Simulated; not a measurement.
# B on Sr(100): change of the work function, part 4 of 5

Wanted: Δφ(θ) for B/Sr(100), starting from the hollow site.

Plane-wave DFT, PBE, built-in PAW (the session's first sound run).

So far, work function, upper face (eV): step 2 (the clean slab) 2.55; step 3 (37 atoms, coverage 0.111 ML, cell 3x3) 2.59; step 4 (17 atoms, coverage 0.25 ML, cell 2x2) 2.63; step 5 (18 atoms, coverage 0.5 ML, cell 2x2) 2.70.

### Step 6. Adsorbate added, k-mesh 7×7×1, coverage 1 ML

System of this step: Sr4B (B/Sr(100)). The cell holds 5 atoms: 4 Sr and 1 B. Cell: a = 4.299 Å, b = 4.299 Å, c = 27.486 Å, α = 90.0°, β = 90.0°, γ = 90.0°. Vacuum lies along c.

Another coverage, to see how the dipoles act on each other as their distance changes.

File input.yaml:

```yaml
crystal:
  lattice:
    - [4.2992092296, 0.0, 0.0]
    - [0.0, 4.2992092296, 0.0]
    - [0.0, 0.0, 27.4857582605]
  atoms:
    - { symbol: Sr, position: [0.5, 0.5, 0.3274423036] }
    - { symbol: Sr, position: [0.0, 0.0, 0.4380450372] }
    - { symbol: Sr, position: [0.5, 0.5, 0.5473354321] }
    - { symbol: Sr, position: [0.0, 0.0, 0.6543664574] }
    - { symbol: B, position: [0.5, 0.5, 0.6725576964] }
kpoints:
  mp_grid: { grid: [7, 7, 1] }
hamiltonian:
  xc: pbe
scf:
  occupations: { method: fermi_dirac, width: 0.1 }
  convergence: { dr2_threshold: 1.0e-08 }
efield:
  axis: 3
  dipole_correction: true
  ramp_position: 0.97
  ramp_width: 0.06
relax:
  f_tol: 0.02
  max_steps: 60
  constraints: [{ sites: [0, 1] }]
output:
  bader: true
  write_potential: true
  write_density: true
  volumetric_format: npy
```

Launch:

```
> dft run input.yaml --threads 8 --pin off --max-ram 12288MiB --backend cpu --events-out ev --progress --plain --runs-dir out
```

Numbers of over 12 decimals in the logs are rounded to 6 here.

What it wrote:

```text
[...]
Crystal: 5 atoms, lattice volume = 508.025 Å³
Basis set: ecut = 420 eV, 9875 PW (Γ), exchange–correlation on 60×60×384 points (8 copies of the dense FFT grid, shifted against one another)
Bands: 27, of which v1, the nominal top of the filled ones, is band 22 counted from 1 (21 counted from 0)
Symmetry: 8 space group operations
[...]
- { symbol: Sr, position: [0.5, 0.5, 0.551212] }
    - { symbol: Sr, position: [0, 0.0, 0.662928] }
    - { symbol: B, position: [0.5, 0.5, 0.649284] }
--- Bader charges: 5 sites ---
  site symbol  charge [e]  shift [e]
     0     Sr     -0.1636     0.0000
     1     Sr      0.0080     0.0000
     2     Sr      0.5866     0.0000
     3     Sr      1.2669     0.0000
     4      B     -1.6979     0.0000
  estimated error of the sums over rays = 4.0e-4 e
[key lines of the parts left out:]
SCF converged after 7 iterations
Free energy (F): -14329.967708 eV
Fermi energy:    0.748416 eV
Dipole field:    D = -0.014307 V/Å  (p = -0.040168 e·Å, saw-weighted, corrected)
Work function:   Φ+ = 2.9410 eV   Φ− = 2.5478 eV
```

Run time: 14 s. Hardware: 8 threads of Arm Neoverse V2, shared host; peak memory 0.95 GiB.

Step by step:

```csv
step,energy less that of the first step (eV),largest force component (eV/Å)
1,0.0000,0.9519
2,-0.2680,0.9048
3,-0.4939,0.6481
4,-0.5677,0.3298
5,-0.5800,0.0833
6,-0.5811,0.0266
7,-0.5813,0.0133
```

Forces are held to the 8 operations that the run works with; a distortion that breaks them can't arise in this run.

The atoms that moved most (Å):

```csv
atom,dx,dy,dz,length
B5,0.000,0.000,-0.640,0.640
Sr4,0.000,0.000,0.235,0.235
Sr3,0.000,0.000,0.107,0.107
```

The relaxed structure:

```cif
data_structure
_symmetry_space_group_name_H-M 'P 1'
_symmetry_Int_Tables_number 1
_cell_length_a 4.2992
_cell_length_b 4.2992
_cell_length_c 27.4858
_cell_angle_alpha 90.000
_cell_angle_beta 90.000
_cell_angle_gamma 90.000
_cell_volume 508.02
loop_
_atom_site_label
_atom_site_type_symbol
_atom_site_fract_x
_atom_site_fract_y
_atom_site_fract_z
_atom_site_occupancy
Sr1 Sr 0.50000 0.50000 0.32744 1
Sr2 Sr 0.00000 0.00000 0.43805 1
Sr3 Sr 0.50000 0.50000 0.55121 1
Sr4 Sr 0.00000 0.00000 0.66293 1
B5 B 0.50000 0.50000 0.64928 1
```

Running mean over 3.04 Å of the planar mean; the ramp of the sawtooth is left out. Electron's electrostatic potential energy less the Fermi level against z:

z (Å), electron's electrostatic potential energy less the Fermi level (eV) and a bar from the least value:
```
      3.5       2.54 ############################
      4.0       2.54 ############################
      4.5       2.53 ############################
      5.0       2.49 ############################
      5.5       2.41 ############################
      6.0       2.24 ###########################
      6.5       1.84 #########################
      7.0       0.89 ######################
      7.5      -1.21 #############
      8.0      -3.19 #####
      8.5      -3.95 ##
      9.0      -4.13 #
      9.5      -4.10 #
     10.0      -4.02 #
     10.5      -3.95 ##
     11.0      -3.91 ##
     11.5      -3.89 ##
     12.0      -3.87 ##
     12.5      -3.84 ##
     13.0      -3.74 ###
     13.5      -3.58 ###
     14.0      -3.68 ###
     14.5      -3.79 ##
     15.0      -3.72 ###
     15.5      -3.57 ###
     16.0      -3.61 ###
     16.5      -4.01 #
     17.0      -4.28 
     17.5      -4.33 
     18.0      -4.35 
     18.5      -4.31 
     19.0      -3.76 ##
     19.5      -1.83 ##########
     20.0       0.79 #####################
     20.5       2.19 ###########################
     21.0       2.64 #############################
     21.5       2.82 #############################
     22.0       2.89 ##############################
     22.5       2.92 ##############################
     23.0       2.93 ##############################
     23.5       2.94 ##############################
     24.0       2.94 ##############################
```

The relaxation took 7 steps and lowered the energy by 0.58 eV; the largest force on the free atoms ends at 0.013 eV/Å.

The covered face has 2.94 eV, +0.39 eV against the clean one; the bare back face has moved by -0.02 eV, a measure of how thin the slab is. The added atoms end 0.4 Å under the highest substrate atom on average, so this is no overlayer any more.

### Step 7. Work function against coverage

This step: plane-wave DFT, PBE, built-in PAW; work function against coverage.

The runs are now put side by side.

Numbers from this step:

```yaml
work_function_of_the_clean_face: 2.553 eV
largest_change_of_the_work_function: 0.3876 eV
```

The work function of the covered face by coverage:

```csv
coverage (adsorbates/nm²),work function of the covered face (eV)
0.00,2.55
0.60,2.59
1.35,2.63
2.71,2.70
5.41,2.94
```

The dipole per adsorbate comes from the change of the cell's dipole. Coverage, by row:

```csv
coverage (1/nm²),coverage (ML),work function (eV),change (eV),"dipole per adsorbate, positive end outwards (debye)",mean height of the added atoms over the highest substrate atom (Å)
0.6011,0.1111,2.59,0.03677,-0.205,-0.2694
1.353,0.25,2.635,0.08108,-0.185,-0.2755
2.705,0.5,2.702,0.1485,-0.163,-0.217
5.41,1,2.941,0.3876,-0.199,-0.375
```

### Step 8. The 0.25 ML cell at another level of theory, cutoff 420 eV, functional RPBE

This step: plane-wave DFT, RPBE, built-in PAW.

System of this step: Sr16B (B/Sr(100)). The cell holds 17 atoms: 16 Sr and 1 B. Cell: a = 8.598 Å, b = 8.598 Å, c = 27.486 Å, α = 90.0°, β = 90.0°, γ = 90.0°. Vacuum lies along c.

The geometry is kept and the functional is RPBE.

File input.yaml:

```yaml
crystal:
  lattice:
    - [8.5984184592, 0.0, 0.0]
    - [0.0, 8.5984184592, 0.0]
    - [0.0, 0.0, 27.4857582605]
  atoms:
    - { symbol: Sr, position: [0.25, 0.25, 0.3274423036] }
    - { symbol: Sr, position: [0.0, 0.0, 0.4380450372] }
    - { symbol: Sr, position: [0.25, 0.25, 0.5479437431] }
    - { symbol: Sr, position: [0.0205747505, 0.0205747505, 0.6573717599] }
    - { symbol: Sr, position: [0.25, 0.75, 0.3274423036] }
    - { symbol: Sr, position: [0.0, 0.5, 0.4380450372] }
    - { symbol: Sr, position: [0.25, 0.75, 0.5481952867] }
    - { symbol: Sr, position: [0.0205747505, 0.4794252495, 0.6573717599] }
    - { symbol: Sr, position: [0.75, 0.25, 0.3274423036] }
    - { symbol: Sr, position: [0.5, 0.0, 0.4380450372] }
    - { symbol: Sr, position: [0.75, 0.25, 0.5481952867] }
    - { symbol: Sr, position: [0.4794252495, 0.0205747505, 0.6573717599] }
    - { symbol: Sr, position: [0.75, 0.75, 0.3274423036] }
    - { symbol: Sr, position: [0.5, 0.5, 0.4380450372] }
    - { symbol: Sr, position: [0.75, 0.75, 0.5506742765] }
    - { symbol: Sr, position: [0.4794252495, 0.4794252495, 0.6573717599] }
    - { symbol: B, position: [0.25, 0.25, 0.6473476792] }
kpoints:
  mp_grid: { grid: [4, 4, 1] }
hamiltonian:
  xc: rpbe
scf:
  occupations: { method: fermi_dirac, width: 0.1 }
  convergence: { dr2_threshold: 1.0e-08 }
efield:
  axis: 3
  dipole_correction: true
  ramp_position: 0.97
  ramp_width: 0.06
output:
  write_potential: true
  write_density: true
  volumetric_format: npy
```

What it wrote:

```text
[...]
Crystal: 17 atoms, lattice volume = 2032.099 Å³
Basis set: ecut = 420 eV, 39715 PW (Γ)
Bands: 99, of which v1, the nominal top of the filled ones, is band 82 counted from 1 (81 counted from 0)
Symmetry: 8 space group operations
[...]
k-points: 6 of 16
[...]
SCF iter   1: F=—  HF=-56969.819415 eV  |F-HF|=—  |Δ(HF+E_count)|=         —  Δρ=3.14e-3  dr2=5.61e0  ethr=1.77e-3  p=0.056 e·Å  D=4.97e-3 V/Å  ΔV_dip=-0.14 eV  dr2_dipole=9.47e-2  V_vac-E_F(+/−)=2.13/2.26 eV  ⟨swp⟩=19.7  Hψ=4263  notcnv=0
[...]
SCF iter  10: F=-56969.568708 eV  HF=-56969.568708 eV  |F-HF|=1.81e-9  |Δ(HF+E_count)|=   6.66e-9  Δρ=2.28e-7  dr2=3.62e-9  ethr=6.13e-12  p=-0.024 e·Å  D=-2.17e-3 V/Å  ΔV_dip=0.06 eV  dr2_dipole=6.26e-10  V_vac-E_F(+/−)=2.53/2.47 eV  ⟨swp⟩=3.0  Hψ=1414  notcnv=0
SCF 1 converged in 10 iterations: F = -56969.568708 eV  dr2 = 3.62e-9
[...]
SCF converged after 10 iterations
Free energy (F): -56969.568708 eV
[...]
Internal energy: -56968.799270 eV  (E = F + TS)
E sigma→0 (E₀):  -56969.183989 eV
Entropy (-TS):   -0.769438 eV (-45.261 meV/atom)
Fermi energy:    0.910151 eV
Dipole field:    D = -0.002178 V/Å  (p = -0.024459 e·Å, saw-weighted, corrected)
Work function:   Φ+ = 2.5345 eV   Φ− = 2.4746 eV
[...]
--- Band table (eV; the first three rows and the last of 6) ---
  k-point 0: bands = [... 78 lower, 0.5951, 0.8552, 0.9140, 0.9683, 0.9683, 1.1235, 1.2003, 1.2039, ... 13 higher]
  k-point 1: bands = [... 78 lower, 0.5111, 0.7994, 0.8074, 0.9250, 0.9760, 1.1063, 1.1152, 1.1759, ... 13 higher]
  k-point 2: bands = [... 78 lower, 0.5416, 0.6248, 0.7600, 0.8078, 0.9280, 0.9716, 1.1296, 1.2213, ... 13 higher]
  k-point 5: bands = [... 78 lower, 0.7485, 0.7485, 0.9140, 0.9140, 0.9515, 1.4123, 1.5451, 1.5451, ... 13 higher]
```

Wall time 20 s (8 threads); peak memory 4.5 GiB.

In the SCF lines HF is the Harris–Foulkes energy and dr2 the Hartree energy of the density residual, in eV; the loop may stop once dr2 is under the threshold and the program's other checks hold. Hψ counts applications of the Hamiltonian.

Numbers from this step:

```yaml
energy_at_zero_smearing: -56969.1840 eV
work_function_upper_face: 2.534 eV
work_function_lower_face: 2.475 eV
dipole_along_the_normal: -0.02446 e·Å
step_between_the_vacuum_levels: 0.05987 eV
```

The work function comes to 2.53 eV, -0.10 eV from the first level.

### Step 9. The 0.25 ML cell at another level of theory, cutoff 500 eV, functional r2SCAN

This step: plane-wave DFT, r2SCAN, built-in PAW.

The geometry is kept and the functional is r2SCAN; other changes against the main runs: cutoff 420 → 500.

Changes to input.yaml since step 8:

```diff
@@ -26,3 +26,3 @@
 hamiltonian:
-  xc: rpbe
+  xc: r2scan
 scf:
```

What it wrote:

```text
[...]
Crystal: 17 atoms, lattice volume = 2032.099 Å³
Basis set: ecut = 500 eV, 51597 PW (Γ), exchange–correlation on 256×256×864 points (64 copies of the dense FFT grid, shifted against one another)
Bands: 99, of which v1, the nominal top of the filled ones, is band 82 counted from 1 (81 counted from 0)
Symmetry: 8 space group operations
[...]
k-points: 6 of 16
[...]
SCF iter   1: F=—  HF=-57033.759016 eV  |F-HF|=—  |Δ(HF+E_count)|=         —  Δρ=3.32e-3  dr2=4.08e0  dr2_τ=9.41e-2  ethr=1.77e-3  p=0.056 e·Å  D=4.97e-3 V/Å  ΔV_dip=-0.14 eV  dr2_dipole=1.42e-1  V_vac-E_F(+/−)=2.19/2.33 eV  ⟨swp⟩=21.0  Hψ=4615  notcnv=0
[...]
SCF iter  10: F=-57033.979046 eV  HF=-57033.979046 eV  |F-HF|=1.17e-9  |Δ(HF+E_count)|=   1.19e-8  Δρ=2.93e-7  dr2=6.38e-9  dr2_τ=1.49e-10  ethr=6.13e-12  p=-0.031 e·Å  D=-2.72e-3 V/Å  ΔV_dip=0.07 eV  dr2_dipole=1.58e-10  V_vac-E_F(+/−)=2.64/2.57 eV  ⟨swp⟩=12.8  Hψ=2198  notcnv=0
SCF 1 converged in 10 iterations: F = -57033.979046 eV  dr2 = 6.38e-9
[...]
SCF converged after 10 iterations
Free energy (F): -57033.979046 eV
[...]
Internal energy: -57033.248128 eV  (E = F + TS)
E sigma→0 (E₀):  -57033.613587 eV
Entropy (-TS):   -0.730918 eV (-42.995 meV/atom)
Fermi energy:    0.822859 eV
Dipole field:    D = -0.002728 V/Å  (p = -0.030635 e·Å, saw-weighted, corrected)
Work function:   Φ+ = 2.6441 eV   Φ− = 2.5691 eV
[...]
--- Band table (eV; the first three rows and the last of 6) ---
  k-point 0: bands = [... 78 lower, 0.5240, 0.7658, 0.8267, 0.8267, 0.8630, 1.0050, 1.1308, 1.1503, ... 13 higher]
  k-point 1: bands = [... 78 lower, 0.4158, 0.7079, 0.7131, 0.7982, 0.8625, 1.0165, 1.0516, 1.1296, ... 13 higher]
  k-point 2: bands = [... 78 lower, 0.4702, 0.5273, 0.7070, 0.7091, 0.8570, 0.8685, 1.0741, 1.1577, ... 13 higher]
  k-point 5: bands = [... 78 lower, 0.6636, 0.6636, 0.8265, 0.8265, 0.8677, 1.4110, 1.5527, 1.5527, ... 13 higher]
```

Elapsed: 41 s, on 8 threads; peak memory 8.2 GiB.

This step gave:

```yaml
energy_at_zero_smearing: -57033.6136 eV
work_function_upper_face: 2.644 eV
work_function_lower_face: 2.569 eV
dipole_along_the_normal: -0.03064 e·Å
step_between_the_vacuum_levels: 0.07498 eV
```

The work function comes to 2.64 eV, +0.01 eV from the first level.

### Step 10. The 0.25 ML cell at another level of theory, cutoff 420 eV, functional LDA

This step: plane-wave DFT, LDA, built-in PAW.

The geometry is kept and the functional is LDA.

Changes to input.yaml since step 9:

```diff
@@ -26,3 +26,3 @@
 hamiltonian:
-  xc: r2scan
+  xc: lda
 scf:
```

What it wrote:

```text
[...]
Crystal: 17 atoms, lattice volume = 2032.099 Å³
Basis set: ecut = 420 eV, 39715 PW (Γ)
Bands: 99, of which v1, the nominal top of the filled ones, is band 82 counted from 1 (81 counted from 0)
Symmetry: 8 space group operations
[...]
k-points: 6 of 16
[...]
k-point 0: bands = [... 78 lower, 0.3041, 0.5785, 0.6345, 0.7560, 0.7560, 0.9182, 0.9309, 0.9309, ... 13 higher]
  k-point 1: bands = [... 78 lower, 0.2299, 0.5282, 0.5328, 0.6965, 0.7456, 0.8304, 0.8736, 0.9002, ... 13 higher]
  k-point 2: bands = [... 78 lower, 0.2129, 0.3373, 0.4424, 0.5536, 0.6481, 0.7339, 0.8603, 0.9557, ... 13 higher]
  k-point 5: bands = [... 78 lower, 0.4688, 0.4688, 0.6628, 0.6628, 0.6943, 1.0970, 1.2263, 1.2263, ... 13 higher]
[key lines of the parts left out:]
SCF converged after 9 iterations
Free energy (F): -55253.343199 eV
Fermi energy:    0.645955 eV
Dipole field:    D = -0.004277 V/Å  (p = -0.048028 e·Å, saw-weighted, corrected)
Work function:   Φ+ = 2.7992 eV   Φ− = 2.6817 eV
```

Run time: 20 s. Hardware: 8 threads; peak memory 4.4 GiB.

The work function comes to 2.80 eV, +0.16 eV from the first level.

### Step 11. Side by side

Times are for 8 threads of Arm Neoverse V2, shared host. The series side by side:

```csv
no.,functional,"work function, upper face (eV)",dipole along the normal (e·Å),time,memory (GiB)
1,rpbe,2.534,-0.02446,20 s,4.5
2,r2scan,2.644,-0.03064,41 s,8.2
3,lda,2.799,-0.04803,20 s,4.4
```

[end of part 4 of 5]

[Logs are printed without paths, hosts, clocks, repeated set-up lines and the standing remarks that a program may print on its own settings, such as how far it seeks lower states.]

[Hosts, paths, dates, database ids (printed as entryN), source tags and the programs' standing remarks are cut or masked in the printed files.]

[Maps of the electrostatic potential energy from the program leave out the sawtooth potential of an applied field or a dipole correction, so their vacuum need not be flat; planar profiles and work functions include it.]
